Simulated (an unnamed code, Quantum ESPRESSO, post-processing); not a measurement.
Entries from a set of simulations; values are calculated unless marked as measured.

```xyz
12
Lattice="7.500 0.000 0.000 0.000 7.500 0.000 0.000 0.000 40.600" Properties=species:S:1:pos:R:3 subject="Na chain with one bond drawn out by 1.0 Å: ballistic transmission" method="plane-wave DFT, PBEsol, GBRV ultrasoft pseudopotentials (and 2 further levels or steps)" program="Quantum ESPRESSO 7.5, the unnamed code and post-processing" settings_of_one_run="cutoff 34 Ry, smearing, Marzari-Vanderbilt smearing, smearing width 0.01 Ry, SCF threshold 1.00e-7 Ry, gbrv-pbesol-1.5 potentials, 1×1×3 k-mesh, mpi ranks 4, pools 1, omp threads 1" notes="The geometry is as built, not relaxed, and the leads are short." conductance_by_pwcond_in_doubt="0 G₀" conductance_by_dft="0.878 G₀"
Na    3.750    3.750    0.000
Na    3.750    3.750    3.300
Na    3.750    3.750    6.600
Na    3.750    3.750    9.900
Na    3.750    3.750   13.200
Na    3.750    3.750   16.500
Na    3.750    3.750   20.800
Na    3.750    3.750   24.100
Na    3.750    3.750   27.400
Na    3.750    3.750   30.700
Na    3.750    3.750   34.000
Na    3.750    3.750   37.300
```

Wall times in the study that this comes from, which may hold more runs than are used here (PBEsol, Na, 12 atoms), on shared hosts:

| program | run | k-mesh | cutoff | hardware | runs | wall time |
| --- | --- | --- | --- | --- | --- | --- |
| unnamed code | SCF and transmission | 1×1×4 | 420 eV | 4 threads of Arm Neoverse V1 | 1 | 44 s |

Each time is that of one step. Some steps read the files of earlier runs, which need not all be listed here.

[Logs are printed without paths, hosts, clocks, repeated set-up lines and the standing remarks that a program may print on its own settings, such as how far it seeks lower states.]

[Hosts, paths, dates, database ids (printed as entryN), source tags and the programs' standing remarks are cut or masked in the printed files.]

[Maps of the electrostatic potential energy from the unnamed code leave out the sawtooth potential of an applied field or a dipole correction, so their vacuum need not be flat; planar profiles and work functions include it.]
